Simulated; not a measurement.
# 1T-NiI2 bilayer (AA) in a perpendicular field

Aim: how the 1T-NiI2 bilayer (AA) screens a field along its normal, and what the field does to its bands. A positive field points along +c.

Method: plane-wave DFT, PBE+U-D3(BJ), built-in PAW.

Most raw output is cut from this account.

**1. Set-up**

The cell holds 6 atoms: 4 I and 2 Ni. Cell: a = 3.970 Å, b = 3.970 Å, c = 47.207 Å, α = 90.0°, β = 90.0°, γ = 120.0°. Regions: layer 1: 1T-NiI2, 3 atoms (2 I and 1 Ni); layer 2: 1T-NiI2, 3 atoms (2 I and 1 Ni). Vacuum lies along c.

**2. Relaxing the slab**

The starting cell is a guess, so the in-plane lattice and the atoms are relaxed first, with the slab cut off from its images along the normal.

Input file input.yaml:

```yaml
crystal:
  lattice:
    - [3.97, 0.0, 0.0]
    - [-1.985, 3.438120853, 0.0]
    - [0.0, 0.0, 47.20684623]
  atoms:
    - { symbol: I, position: [0.6666666667, 0.3333333333, 0.4141348461] }
    - { symbol: Ni, position: [0.0, 0.0, 0.4395911444], spin: 2.0 }
    - { symbol: I, position: [0.3333333333, 0.6666666667, 0.4650474426] }
    - { symbol: I, position: [0.6666666667, 0.3333333333, 0.5349525574] }
    - { symbol: Ni, position: [0.0, 0.0, 0.5604088556], spin: -2.0 }
    - { symbol: I, position: [0.3333333333, 0.6666666667, 0.5858651539] }
  periodic: [true, true, false]
magnetization:
  spin_polarized: true
kpoints:
  mp_grid: { grid: [12, 12, 1] }
hamiltonian:
  xc: pbe
  dispersion: d3bj
  hubbard: { sites: [{ species: Ni, l: d, u_eff: 2.0 }] }
scf:
  occupations: { method: fermi_dirac, width: 0.05 }
  convergence: { dr2_threshold: 1.0e-09 }
relax:
  f_tol: 0.004
  max_steps: 90
  cell: {}
output:
  write_potential: true
  write_density: true
  volumetric_format: npy
```

Started as:

```bash
$ dft run input.yaml --threads 4 --pin off --max-ram 12288MiB --backend cpu --events-out ev --progress --plain --runs-dir out
```

Wall time 6.9 min (4 threads of Intel Xeon Platinum 8375C at 2.90GHz (Ice Lake), shared host); peak memory 2.3 GiB; 27 min of CPU time.

The steps of the relaxation:

```tsv
step	energy less that of the first step (eV)	largest force component (eV/Å)	volume (Å³)
1	0.0000	2.8498	644.34
2	-1.3358	0.7929	648.91
3	-1.5084	0.2875	645.52
4	-1.5662	0.0624	638.18
5	-1.5759	0.0521	630.24
6	-1.5773	0.0460	626.47
7	-1.5778	0.0021	626.98
8*	-1.5768	0.0022	626.98
8*	-1.5768	0.0022	626.98
```

Relaxation steps marked * repeat the geometry before them on a plane-wave basis chosen anew for their cell, so energy and pressure can jump there.

Forces are held to the 6 operations that the run works with; a distortion that breaks them can't arise in this run.

```tsv
cell as run	before	after	change
a (Å)	3.970	3.916	-1.4 %
b (Å)	3.970	3.916	-1.4 %
```

The atoms that moved most (Å, along periodic axes as changes of fractional coordinates times the final cell, across vacuum about the mean position):

```tsv
atom	dx	dy	dz	length
I6	0.000	0.000	0.679	0.679
I1	0.000	0.000	-0.679	0.679
Ni2	0.000	0.000	-0.350	0.350
Ni5	0.000	0.000	0.350	0.350
I4	0.000	0.000	0.024	0.024
I3	0.000	0.000	-0.024	0.024
```

Final coordinates:

```xyz
6
Lattice="3.9161 0.0000 0.0000 -1.9581 3.3915 0.0000 0.0000 0.0000 47.2068" Properties=species:S:1:pos:R:3
I     1.9581    1.1305   18.8710
Ni    0.0000    0.0000   20.4015
I     0.0000    2.2610   21.9290
I     1.9581    1.1305   25.2778
Ni    0.0000    0.0000   26.8053
I     0.0000    2.2610   28.3359
```

Numbers from this step:

| Quantity | Value |
| --- | --- |
| energy at zero smearing | -41732.5258 eV |
| site moments | 0.2011, 1.318, 0.1945, -0.1945, -1.318, -0.2011 μB |

Site moment by atom:

```tsv
atom	site moment (μB)
I1	0.20
Ni2	1.32
I3	0.19
I4	-0.19
Ni5	-1.32
I6	-0.20
```

The lattice constant a goes from 3.970 to 3.916 Å.

**3. Atoms held, field 0**

A sawtooth potential applies the field, turning back in the middle of the vacuum. With the dipole correction the typed value is the field outside the slab. The induced dipole is small, so the SCF threshold is tight.

The cell differs from the one that the last finished run ended in (c 47.207 → 27.465 Å).

Input file input.yaml:

```yaml
crystal:
  lattice:
    - [3.9161348231, 0.0, 0.0]
    - [-1.9580674115, 3.3914722414, 0.0]
    - [0.0, 0.0, 27.4648966356]
  atoms:
    - { symbol: I, position: [0.6666666667, 0.3333333333, 0.3276910203], spin: 0.2 }
    - { symbol: Ni, position: [0.0, 0.0, 0.3834183184], spin: 1.32 }
    - { symbol: I, position: [0.3333333333, 0.6666666667, 0.4390347739], spin: 0.19 }
    - { symbol: I, position: [0.6666666667, 0.3333333333, 0.5609652324], spin: -0.19 }
    - { symbol: Ni, position: [0.0, 0.0, 0.6165816713], spin: -1.32 }
    - { symbol: I, position: [0.3333333333, 0.6666666667, 0.6723089797], spin: -0.2 }
magnetization:
  spin_polarized: true
kpoints:
  mp_grid: { grid: [12, 12, 1] }
  band_path:
    path: [[0, 0, 0], [0.5, 0, 0], [0.33333333, 0.33333333, 0], [0, 0, 0]]
    npoints: 16
hamiltonian:
  xc: pbe
  dispersion: d3bj
  hubbard: { sites: [{ species: Ni, l: d, u_eff: 2.0 }] }
scf:
  occupations: { method: fermi_dirac, width: 0.02585 }
  convergence: { dr2_threshold: 1.0e-10 }
efield:
  axis: 3
  dipole_correction: true
  ramp_position: 0.97
  ramp_width: 0.06
  amplitude: 0
output:
  dos: { projected: true, e_range: [-6, 5] }
  bader: true
  write_potential: true
  write_density: true
  volumetric_format: npy
  elf: true
```

Wall time 60 s (4 threads); peak memory 2.1 GiB.

This step gave:

- dipole along the normal: 4.39e-8 e·Å
- gap along the path: 0.7216 eV
- ionisation energy, upper face: 5.412 eV
- electron affinity, upper face: 4.690 eV
- gap, the smaller of path and mesh: 0.7216 eV

Running mean over a fixed 2.7 Å (it still follows the layers) of the planar mean; the ramp of the sawtooth is left out. Table of electron's electrostatic potential energy less the Fermi level by z:

```tsv
z (Å)	electron's electrostatic potential energy less the Fermi level (eV)
4	5.06
5	5.06
6	5.00
7	4.00
8	1.33
9	-1.98
10	-4.20
11	-4.25
12	-2.26
13	0.790
14	1.21
15	-0.613
16	-3.88
17	-4.40
18	-3.58
19	-0.0955
20	2.77
21	4.82
22	5.05
23	5.06
24	5.06
```

The density of states has structure finer than the step of the table below, so its rows give means over 0.25 eV, whole bins alone (the curve runs from -6 to 2.35 eV). Peaks (eV: height): total -4.810: 32.8, -4.700: 19.8, -4.590: 21.4, -2.420: 26.2, -2.220: 18.9, -1.070: 18.6, 0.750: 23.0; up = down -4.810: 16.4, -4.700: 9.90, -4.590: 10.7, -2.420: 13.1, -2.220: 9.45, -1.070: 9.28, 0.750: 11.5.

Table of density of states by energy, zero at the Fermi level of the run, which the smearing sets inside the gap; means over each step; values in states/eV a cell:

```tsv
energy (eV)	total	up = down
-5.75	0.342	0.171
-5.50	2.18	1.09
-5.25	4.45	2.23
-5.00	5.29	2.65
-4.75	14.7	7.37
-4.50	9.13	4.56
-4.25	6.48	3.24
-4.00	5.36	2.68
-3.75	4.51	2.25
-3.50	8.70	4.35
-3.25	12.6	6.30
-3.00	9.56	4.78
-2.75	10.9	5.44
-2.50	13.4	6.70
-2.25	12.3	6.17
-2.00	11.0	5.51
-1.75	5.86	2.93
-1.50	3.90	1.95
-1.25	5.52	2.76
-1.00	7.92	3.96
-0.75	4.49	2.24
-0.50	1.78	0.888
-0.25	0.0588	0.0294
0.00	0	0
0.25	0.0417	0.0208
0.50	6.85	3.43
0.75	8.72	4.36
1.00	1.30	0.650
1.25	0	0
```

Projected DOS per atom over height of the atomic layer and energy from the Fermi level. Layers: I Ni I I Ni I from below.

Ten even steps from '0' (0.00 states/eV) to '9' (3.85 states/eV), each cell a mean:
```
000000
000000
000000
000000
161161
010010
000000
100001
313313
213312
212212
363363
483384
373373
292292
161161
121121
332233
383383
222222
111111
000000
```
Columns: height of the atomic layer (Å) from 9 to 18.5 (not evenly spaced); rows upwards: energy from the Fermi level (eV) from -5.96 to 2.32.

Projected DOS per atom, spin up over height of the atomic layer and energy from the Fermi level. Layers: I Ni I I Ni I from below.

Values in states/eV, 22 rows by 6 columns, each cell a mean:
```
0.00 0.00 0.00 0.00 0.00 0.00
0.00 0.00 0.00 0.00 0.00 0.00
0.00 0.00 0.00 0.00 0.00 0.00
0.00 0.00 0.00 0.14 0.34 0.15
0.01 0.01 0.02 0.70 2.50 0.70
0.00 0.00 0.01 0.09 0.41 0.09
0.00 0.00 0.00 0.00 0.00 0.00
0.41 0.12 0.37 0.01 0.00 0.01
1.02 0.37 1.08 0.25 0.08 0.22
0.82 0.31 0.90 0.38 0.19 0.32
0.41 0.09 0.27 0.51 0.51 0.56
0.58 0.21 0.47 0.72 2.43 0.95
0.70 0.53 0.66 0.82 2.90 0.87
0.52 0.93 0.56 0.83 1.96 0.78
0.35 3.12 0.35 0.48 0.73 0.47
0.23 1.91 0.23 0.43 0.49 0.41
0.32 0.92 0.32 0.30 0.20 0.33
0.48 1.08 0.40 0.71 0.20 0.69
0.84 2.83 0.79 0.44 0.25 0.43
0.47 0.86 0.65 0.46 0.28 0.34
0.30 0.32 0.36 0.18 0.13 0.15
0.04 0.03 0.04 0.00 0.00 0.00
```
Columns: height of the atomic layer (Å) from 9 to 18.5 (not evenly spaced); rows upwards: energy from the Fermi level (eV) from -5.96 to 2.32.

Projected DOS per atom, spin down over height of the atomic layer and energy from the Fermi level. Layers: I Ni I I Ni I from below.

Values in states/eV, 22 rows by 6 columns, each cell a mean:
```
0.00 0.00 0.00 0.00 0.00 0.00
0.00 0.00 0.00 0.00 0.00 0.00
0.00 0.00 0.00 0.00 0.00 0.00
0.15 0.34 0.14 0.00 0.00 0.00
0.70 2.50 0.70 0.02 0.01 0.01
0.09 0.41 0.09 0.01 0.00 0.00
0.00 0.00 0.00 0.00 0.00 0.00
0.01 0.00 0.01 0.37 0.12 0.41
0.22 0.08 0.25 1.08 0.37 1.02
0.32 0.19 0.38 0.90 0.31 0.82
0.56 0.51 0.51 0.27 0.09 0.41
0.95 2.43 0.72 0.47 0.21 0.58
0.87 2.90 0.82 0.66 0.53 0.70
0.78 1.96 0.83 0.56 0.93 0.52
0.47 0.73 0.48 0.35 3.12 0.35
0.41 0.49 0.43 0.23 1.91 0.23
0.33 0.20 0.30 0.32 0.92 0.32
0.69 0.20 0.71 0.40 1.08 0.48
0.43 0.25 0.44 0.79 2.83 0.84
0.34 0.28 0.46 0.65 0.86 0.47
0.15 0.13 0.18 0.36 0.32 0.30
0.00 0.00 0.00 0.04 0.03 0.04
```
Columns: height of the atomic layer (Å) from 9 to 18.5 (not evenly spaced); rows upwards: energy from the Fermi level (eV) from -5.96 to 2.32.

Deep bands are left out, so band numbers here count from the lowest band kept and differ from the log's. Electronic bands along the path, in eV, zero at the Fermi level of the run, which the smearing sets inside the gap; # counts the bands kept:

```tsv
point	up #19	up #20	up #21	up #22	down #19	down #20	down #21	down #22
Γ	-0.35	-0.35	1.02	1.02	-0.35	-0.35	1.02	1.02
halfway	-1.08	-0.52	0.45	0.90	-1.08	-0.52	0.45	0.90
M	-0.99	-0.65	0.73	0.85	-0.99	-0.65	0.73	0.85
halfway	-1.17	-1.02	0.52	0.71	-1.17	-1.02	0.52	0.71
K	-1.29	-1.21	0.52	0.55	-1.29	-1.21	0.52	0.55
halfway	-1.11	-0.88	0.50	0.68	-1.11	-0.88	0.50	0.68
Γ	-0.35	-0.35	1.02	1.02	-0.35	-0.35	1.02	1.02
```

Spin density in the ca plane at fractional y = 0.000, with atoms of Ni within 0.2 Å of it.

Values in e/Å³, 6 rows by 16 columns, each cell a mean:
```
 0.0  0.0  0.0  0.0  0.0  0.0  0.0  0.0  0.6  0.5  0.0  0.0  0.0  0.0 -0.1 -0.9
 0.0  0.0  0.0  0.0  0.0  0.0  0.0  0.0  0.0  0.0  0.0  0.0  0.0  0.0  0.0  0.0
 0.0  0.0  0.0  0.0  0.0  0.0  0.0  0.0  0.0  0.0  0.0  0.0  0.0  0.0  0.0  0.0
 0.0  0.0  0.0  0.0  0.0  0.0  0.0  0.0  0.0  0.0  0.0  0.0  0.0  0.0  0.0  0.0
 0.0  0.0  0.0  0.0  0.0  0.0  0.0  0.0  0.0  0.0  0.0  0.0  0.0  0.0  0.0 -0.1
 0.0  0.0  0.0  0.0  0.0  0.0  0.0  0.0  1.0  0.8  0.0  0.0  0.0  0.0 -0.1 -1.7
```
Columns run along c (16.0 Å, from fractional 0.06 to 0.65 of the cell), rows up along a (3.9 Å). Atoms in or near the plane, at fractional coordinates: Ni at (0.38, 0.00), Ni at (0.62, 0.00).

ELF in the ca plane at fractional y = 0.000, with atoms of Ni within 0.2 Å of it. It is the smooth field of the valence electrons, not physical close to the nuclei.

Ten even steps from '0' (0.00) to '9' (0.75), each cell a mean:
```
00000000000000000000112475321100000001123664
00000000000000000123321232123321000123322332
00000000000000012467764211357764101467752112
00000000000000135899987312689997203799985224
00000000000000147999887412688998203899886214
00000000000000136899987412688997203899885214
00000000000000024688885212478885102688874213
00000000000000001245542122235542001245532221
00000000000000000001222354222110000011212443
00000000000000000000123586421000000001124785
```
Columns run along c (16.0 Å, from fractional 0.06 to 0.65 of the cell), rows up along a (3.9 Å). Atoms in or near the plane, at fractional coordinates: Ni at (0.38, 0.00), Ni at (0.62, 0.00).

Valence density in the ca plane at fractional y = 0.000, with atoms of Ni within 0.2 Å of it. It is the smooth field of the valence electrons, not physical close to the nuclei.

Ten steps, logarithmic in the rise over the least value, from '0' (0 e/Å³) to '9' (46 e/Å³), each cell a mean:
```
00000000000000000000002687310000000000014885
00000000000000000000001243100000000000001332
00000000000000000000000010000000000000000010
00000000000000000001110000011100000001110000
00000000000000000001110000011110000011110000
00000000000000000001110000011100000011110000
00000000000000000000000000001000000000100000
00000000000000000000000121100000000000001111
00000000000000000000001465200000000000013563
00000000000000000000003798410000000000015996
```
Columns run along c (16.0 Å, from fractional 0.06 to 0.65 of the cell), rows up along a (3.9 Å). Atoms in or near the plane, at fractional coordinates: Ni at (0.38, 0.00), Ni at (0.62, 0.00).

The gap is 0.72 eV, with the valence edge 5.41 eV and the conduction edge 4.69 eV under the upper vacuum level. Spin-orbit coupling, left out in this run, matters for the bands of elements this heavy.

**4. Atoms held, field 0.1 V/Å**

Edit input.yaml of step 3 so:

```diff
@@ -29,8 +29,6 @@
   dipole_correction: true
-  ramp_position: 0.97
-  ramp_width: 0.06
-  amplitude: 0
+  ramp_position: 0.9669
+  ramp_width: 0.0663
+  amplitude: 0.1
 output:
-  dos: { projected: true, e_range: [-6, 5] }
-  bader: true
   write_potential: true
@@ -38,2 +36 @@
   volumetric_format: npy
-  elf: true
```

It took 59 s on 4 threads; peak memory 2 GiB; 3.8 min of CPU time.

The dipole is 0.0808 e·Å, and the gap 0.645 eV.

**5. Single point, field -0.1 V/Å**

Edit input.yaml of step 4 so:

```diff
@@ -31,3 +31,3 @@
   ramp_width: 0.0663
-  amplitude: 0.1
+  amplitude: -0.1
 output:
```

It took 60 s on 4 threads; peak memory 2 GiB.

The dipole is -0.0808 e·Å, and the gap 0.645 eV.

**6. Atoms held, field 0.5 V/Å**

Edit input.yaml of step 5 so:

```diff
@@ -29,5 +29,5 @@
   dipole_correction: true
-  ramp_position: 0.9669
-  ramp_width: 0.0663
-  amplitude: -0.1
+  ramp_position: 0.9074
+  ramp_width: 0.1852
+  amplitude: 0.5
 output:
```

The job ended after 60 s (4 threads; peak memory 2 GiB; 3.9 min of CPU time).

The dipole is 0.405 e·Å, and the gap 0.351 eV.

**7. Atoms held, field -0.3 V/Å**

Edit input.yaml of step 6 so:

```diff
@@ -29,6 +29,8 @@
   dipole_correction: true
-  ramp_position: 0.9074
-  ramp_width: 0.1852
-  amplitude: 0.5
+  ramp_position: 0.9643
+  ramp_width: 0.0715
+  amplitude: -0.3
 output:
+  dos: { projected: true, e_range: [-6, 5] }
+  bader: true
   write_potential: true
@@ -36 +38,2 @@
   volumetric_format: npy
+  elf: true
```

Run time: 65 s. Hardware: 4 threads; peak memory 2 GiB.

The dipole is -0.243 e·Å, and the gap 0.494 eV.

**8. Response, atoms held**

This step: plane-wave DFT, PBE+U-D3(BJ), built-in PAW; response to a field along the normal, atoms held.

The dipoles give the slope, and the difference of two potentials shows where the field is screened.

This step gave:

* equivalent conductor thickness p/(ε₀AE): 11.01 Å
* distance between the outer atoms: 9.465 Å

Dipole of the cell against applied field:

```tsv
applied field (V/Å)	dipole of the cell (e·Å)
-0.300	-0.243
-0.100	-0.0808
0.000	0
0.100	0.0808
0.500	0.405
```

Table of total moment by applied field:

```tsv
applied field (V/Å)	total moment (μB)
-0.300	-3.0e-10
-0.100	-1.9e-9
0.000	-3.0e-13
0.100	1.9e-9
0.500	4.5e-12
```

Local field over the applied field, running mean. From the potentials at -0.1 and 0.1 V/Å; running mean over 2.5 Å. Table of local field over applied field by z:

z (Å), local field over applied field and a bar:
```
      4.5      0.998 ##############################
      5.0      0.994 ##############################
      5.5      0.983 ##############################
      6.0      0.953 #############################
      6.5      0.885 ##########################
      7.0      0.763 ######################
      7.5      0.601 #################
      8.0      0.424 ############
      8.5      0.258 ######
      9.0      0.139 ###
      9.5      0.085 #
     10.0      0.065 
     10.5      0.056 
     11.0      0.059 
     11.5      0.067 
     12.0      0.086 #
     12.5      0.134 ##
     13.0      0.192 ####
     13.5      0.225 #####
     14.0      0.224 #####
     14.5      0.188 ####
     15.0      0.130 ##
     15.5      0.084 #
     16.0      0.066 
     16.5      0.058 
     17.0      0.057 
     17.5      0.066 
     18.0      0.087 #
     18.5      0.145 ###
     19.0      0.268 #######
     19.5      0.436 ############
     20.0      0.613 ##################
     20.5      0.773 #######################
     21.0      0.892 ###########################
     21.5      0.956 #############################
     22.0      0.984 ##############################
     22.5      0.994 ##############################
     23.0      0.998 ##############################
```

Electrons, planar mean, per unit field. Table of induced electron density by z:

```tsv
z (Å)	induced electron density (e/Å³ per V/Å)
4.5	8.2e-6
5.0	2.6e-5
5.5	7.9e-5
6.0	2.2e-4
6.5	6.0e-4
7.0	0.00145
7.5	0.00284
8.0	0.00320
8.5	0.00141
9.0	0.00102
9.5	-3.2e-6
10.0	-0.00104
10.5	-1.4e-5
11.0	9.6e-4
11.5	2.0e-4
12.0	-6.3e-4
12.5	-8.8e-4
13.0	-0.00142
13.5	-7.2e-4
14.0	8.3e-4
14.5	0.00138
15.0	8.9e-4
15.5	5.4e-4
16.0	-2.5e-4
16.5	-9.2e-4
17.0	4.3e-5
17.5	9.9e-4
18.0	-3.8e-5
18.5	-0.00111
19.0	-0.00145
19.5	-0.00325
20.0	-0.00274
20.5	-0.00138
21.0	-5.6e-4
21.5	-2.1e-4
22.0	-7.3e-5
22.5	-2.4e-5
23.0	-7.5e-6
```

By hand: between -0.1 and 0.1 V/Å the dipole changes by 0.1616 e·Å, a slope of 0.8080 e·Å²/V. A perfect conductor of thickness t has p = ε₀AEt, so t = 180.95 × 0.8080 / 13.281 = 11.01 Å (e/ε₀ = 180.95 V·Å, A in Å²).

The induced dipole is that of a conductor 11.01 Å thick.

**9. Relaxing in the field, field 0.1 V/Å**

This step: plane-wave DFT, PBE+U-D3(BJ), built-in PAW.

Now the atoms may follow the field. A weak field makes forces of meV/Å to tens of meV/Å, so the force tolerance is set well below the usual one.

Edit input.yaml of step 7 so:

```diff
@@ -16,5 +16,2 @@
   mp_grid: { grid: [12, 12, 1] }
-  band_path:
-    path: [[0, 0, 0], [0.5, 0, 0], [0.33333333, 0.33333333, 0], [0, 0, 0]]
-    npoints: 16
 hamiltonian:
@@ -29,8 +26,9 @@
   dipole_correction: true
-  ramp_position: 0.9643
-  ramp_width: 0.0715
-  amplitude: -0.3
+  ramp_position: 0.9669
+  ramp_width: 0.0663
+  amplitude: 0.1
+relax:
+  f_tol: 0.001
+  max_steps: 60
 output:
-  dos: { projected: true, e_range: [-6, 5] }
-  bader: true
   write_potential: true
@@ -38,2 +36 @@
   volumetric_format: npy
-  elf: true
```

Run time: 2.2 min. Hardware: 4 threads; peak memory 1.4 GiB.

Hardly anything moved in the relaxation; the energy changed by under 0.2 meV an atom.

This step gave:

* site moments: 0.1996, 1.317, 0.1962, -0.1929, -1.318, -0.2023 μB
* dipole along the normal: 0.08128 e·Å

The relaxation took 7 steps and lowered the energy by 2.5e-5 eV; the largest force on the free atoms ends at 1.8e-4 eV/Å.

The dipole is 0.0813 e·Å, and the gap on the mesh 0.648 eV.

**10. Field on, atoms free, field -0.1 V/Å**

The opposite sign, again from the field-free geometry; the difference of the two cancels what relaxes without a field.

Edit input.yaml of step 9 so:

```diff
@@ -28,3 +28,3 @@
   ramp_width: 0.0663
-  amplitude: 0.1
+  amplitude: -0.1
 relax:
```

It took 2.1 min on 4 threads; peak memory 1.5 GiB; 8.1 min of CPU time.

Hardly anything moved in the relaxation; the energy changed by under 0.2 meV an atom.

Numbers from this step:

```yaml
site_moments: 0.2023, 1.318, 0.1929, -0.1962, -1.317, -0.1996 μB
dipole_along_the_normal: -0.08128 e·Å
```

The relaxation took 6 steps and lowered the energy by 2.5e-5 eV; the largest force on the free atoms ends at 9.9e-4 eV/Å.

The dipole is -0.0813 e·Å, and the gap on the mesh 0.648 eV.

(Part 1 of 2 ends here.)

[Logs are printed without paths, hosts, clocks, repeated set-up lines and the standing remarks that a program may print on its own settings, such as how far it seeks lower states.]

[Hosts, paths, dates, database ids (printed as entryN), source tags and the programs' standing remarks are cut or masked in the printed files.]

[Maps of the electrostatic potential energy from the program leave out the sawtooth potential of an applied field or a dipole correction, so their vacuum need not be flat; planar profiles and work functions include it.]

[The density of states shown here was stored with 400 of the rows of the run's finer table, so its peaks can read low, often by over a quarter, or be missed, and its means over a window can be off by a tenth or more.]
